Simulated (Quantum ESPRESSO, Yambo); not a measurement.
# SnS2 (1T monolayer): G0W0 with and without spin-orbit coupling, part 2 of 2

Is the spin-orbit change of the gap of SnS2 (1T monolayer) the same in DFT and in GW?

Quantum ESPRESSO 7.5 and Yambo 5.3.0; PBE and many-body steps on it, plane waves. Known limits of the many-body steps: not at the basis limit; no spin-orbit coupling in some runs.

So far. Step 4 (Scalar-relativistic): The gap on the mesh goes from 1.56 eV to 3.09 eV, a correction of +1.53 eV. Step 5 (Empty states on the mesh, 6×6×1 mesh, 316 bands): On this mesh the gap is 1.568 eV.

**6. Conversion and set-up**

This step: Yambo 5.3.0; conversion and set-up on PBE with spin-orbit coupling, plane waves, norm-conserving pseudopotentials.

On the command line:

```sh
$ (cd o/x.save; p2y > p2y.log; mv SAVE ../..); yambo > setup.log
```

The program printed:

```text
 Yambo, version 5.3.0

 [02] CORE Variables Setup
 =========================

  [02.01] Unit cells
  ==================

  Cell kind             :  HCP
  Atoms in the cell     :  Sn  S
  number of Sn atoms    :  1
  number of S  atoms    :  2

  List of atomic masses
  Mass of Sn    :  118.7100
  Mass of S     :  32.06000

  List of atomic coordinates    : [cc]
  Sn1       :   0.00000   0.00000  14.17295  order 1
  S1       : -0.16110E-09   4.0422       16.970      order 2
  S2       :   3.50068   2.02112  11.37561  order 3

[...]
BZ  Q-points                                      :   36

 K/Q-points units:
 rlu = crystal or reduced units; cc = cartesian coordinates; iku = interal k-units

 Q [1]          [rlu]:  0.000000  0.000000  0.000000
 Q [2]          [rlu]: -0.25544E-17  0.16667       0.0000
 Q [3]          [rlu]: -0.51087E-17  0.33333       0.0000
 Q [4]          [rlu]:  0.76631E-17 -0.50000       0.0000
 Q [5]          [rlu]:  0.166667  0.166667  0.000000
 Q [6]          [rlu]:  0.166667  0.333333  0.000000
 Q [7]          [rlu]:  0.333333  0.333333  0.000000

  [03.01] X indexes
  =================

   [03.01.01] Sigma indexes
   ========================

 [06] Game Over & Game summary
```

Hardware: 1 MPI rank of Arm Neoverse N1, shared host.

**7. With spin-orbit coupling**

This step: G0W0 on PBE with spin-orbit coupling, plane waves, norm-conserving pseudopotentials.

gw3.in reads:

```
HF_and_locXC
gw0
dyson
ppa
em1d
rim_cut
rim_w
RandQpts= 3000000
RandGvec= 100 RL
CUTGeo= "slab z"
RandGvecW= 9 RL
EXXRLvcs= 84 Ry
VXCRLvcs= 336 Ry
Chimod= "HARTREE"
% BndsRnXp
 1 | 316 |
%
NGsBlkXp= 10.5 Ry
% LongDrXp
 1 | 1 | 0 |
%
% GbndRnge
 1 | 316 |
%
DysSolver= "n"
ExtendOut
PPAPntXp= 27.21138 eV
% QPkrange
 2 | 2 | 31 | 38 |
 4 | 4 | 31 | 38 |
 1 | 1 | 31 | 38 |
%
```

On the command line:

```sh
$ OMP_NUM_THREADS=1 mpirun -n 8 yambo -F gw3.in -J gw3 -C gw3 > gw3.log
```

The program printed:

```text
 Yambo, version 5.3.0

 [02] CORE Variables Setup
 =========================

  [... cell, symmetries and grids as in the set-up ...]

  [02.05] Energies & Occupations
  ==============================

  [X] === General ===
  [X] Electronic Temperature                        :  0.000000  0.000000 [eV K]
  [X] Bosonic    Temperature                        :  0.000000  0.000000 [eV K]
  [X] Finite Temperature mode                       : no
  [X] El. density                                   :  0.19067E+24 [cm-3]
  [X] Fermi Level                                   : -1.469095 [eV]

  [X] === Gaps and Widths ===
  [X] Conduction Band Min                           :  1.567568 [eV]
  [X] Valence Band Max                              :  0.000000 [eV]
  [X] Filled Bands                                  :   34
  [X] Empty Bands                                   :   35  316
  [X] Direct Gap                                    :  1.800313 [eV]
  [X] Direct Gap localized at k                     :   4
  [X] Indirect Gap                                  :  1.567568 [eV]
  [X] Indirect Gap between kpts                     :   2   4
  [X] Last valence band width                       :  0.556889 [eV]
  [X] 1st conduction band width                     :  1.271889 [eV]

 [03] Transferred momenta grid and indexing
 ==========================================

 IBZ Q-points                                      :   7
 BZ  Q-points                                      :   36

 K/Q-points units:
 rlu = crystal or reduced units; cc = cartesian coordinates; iku = interal k-units

 Q [1]          [rlu]:  0.000000  0.000000  0.000000
 Q [2]          [rlu]: -0.25544E-17  0.16667       0.0000
 Q [3]          [rlu]: -0.51087E-17  0.33333       0.0000
[...]
RL volume               :  0.206136 [a.u.]
  Integrated volume       :  0.206128 [a.u.]

  [09.03] RIM integrals
  =====================

  Comparison between head Wc = W - v averages: < Wc > [au] RIM-W/RIM

   < -Wc [Q = 1] > 0.287674E-1 0.270685E-4 * < -Wc [Q = 2] > 0.005044 0.004868
   < -Wc [Q = 3] > 0.960231E-3 0.942630E-3 * < -Wc [Q = 4] > 0.332461E-3 0.328823E-3
   < -Wc [Q = 5] > 0.001389 0.001360 * < -Wc [Q = 6] > 0.471137E-3 0.466401E-3
   < -Wc [Q = 7] > 0.229813E-3 0.228627E-3

  Comparison between head Wc = W - v averages: < Wc > [au] RIM-W/RIM

   < -Wc [G = 1,G`=0] > 0.287674E-1 0.270685E-4 * < -Wc [G = 2,G`=0] >-0.001886 0.000000
   < -Wc [G = 3,G`=0] >-0.001886 0.000000 * < -Wc [G = 4,G`=0] > 0.738867E-5  0.00000
   < -Wc [G = 5,G`=0] > 0.740558E-5  0.00000 * < -Wc [G = 6,G`=0] > 0.136080E-3  0.00000
   < -Wc [G = 7,G`=0] > 0.136062E-3  0.00000 * < -Wc [G = 8,G`=0] >-0.290050E-4  0.00000
   < -Wc [G = 9,G`=0] >-0.290037E-4  0.00000

 [10] G0W0 (W PPA)
 =================

 [  GW  ] Bands range     :    1  316
 [GW/PPA] G damping       :  0.100000 [eV]

 QP @ state[ 1 ] K range:  1  2
 QP @ state[ 1 ] b range:   31   38
 QP @ state[ 2 ] K range:   4   4
 QP @ state[ 2 ] b range:   31   38

  Sc/G bands                                       :    1  316
  Sc/G damping                                     :  0.100000 ev
  Sc bands terminator                              : no
  Sx RL components                                 :  15665

  QP @ state[ 1 ] K range                          :  1  2
  QP @ state[ 1 ] b range                          :   31   38
  QP @ state[ 2 ] K range                          :   4   4
  QP @ state[ 2 ] b range                          :   31   38
  GF energies kind                                 : Perdew, Burke & Ernzerhof(X)+Perdew, Burke & Ernzerhof(C)
  GF WF`s kind                                     : Perdew, Burke & Ernzerhof(X)+Perdew, Burke & Ernzerhof(C)
  Xs energies kind                                 : Perdew, Burke & Ernzerhof(X)+Perdew, Burke & Ernzerhof(C)
  Xs WF`s kind                                     : Perdew, Burke & Ernzerhof(X)+Perdew, Burke & Ernzerhof(C)

 [14] Game Over & Game summary
```

This step gave:

| Quantity | Value |
| --- | --- |
| G0W0 gap on the points computed | 3.094 eV |
| starting gap on the mesh | 1.568 eV |
| k of the valence top | 0, 0.1667, 0 |
| k of the conduction bottom | 0, -0.5, 0 |
| least direct G0W0 gap on the computed points | 3.371 eV |
| Z at the valence top | 0.7543 |
| Z at the conduction bottom | 0.7815 |

Against G0W0 in Yambo (6×6×1 mesh, 158 bands, screening to 142.9 eV, Godby-Needs plasmon pole), the gap moves by +0.003 eV.

**8. The runs together**

```tsv
run	mesh	bands	screening cutoff (eV)	DFT gap (eV)	gap on the mesh (eV)	direct (eV)
scalar-relativistic	6×6×1	158	142.9	1.563	3.091	3.368
with spin-orbit coupling	6×6×1	316	142.9	1.568	3.094	3.371
```

**9. Results**

```
scalar-relativistic      : 3.091 eV
with spin-orbit coupling : 3.094 eV
known limits             : not at the basis limit; no spin-orbit coupling in some runs
```

With spin-orbit coupling: +0.003 eV against scalar-relativistic. Bands and cutoff are finite, so the gap is not at the basis limit. The miss can reach some tenths of an eV and take either sign; the mesh is an error of its own. In the G0W0 runs levels were corrected at 3 k points alone, so a gap called «on the mesh» is the least over those, and an edge elsewhere would be missed.

[Paths, hosts, dates, memory and timing lines, banners, echoed tables and standing remarks are left out of the program output.]

[Logs are printed without paths, hosts, clocks, repeated set-up lines and the standing remarks that a program may print on its own settings, such as how far it seeks lower states.]

[Runs of the session that timed out or met a known fault of the program may be left out.]

[Hosts, paths, dates, database ids (printed as entryN), source tags and the programs' standing remarks are cut or masked in the printed files.]
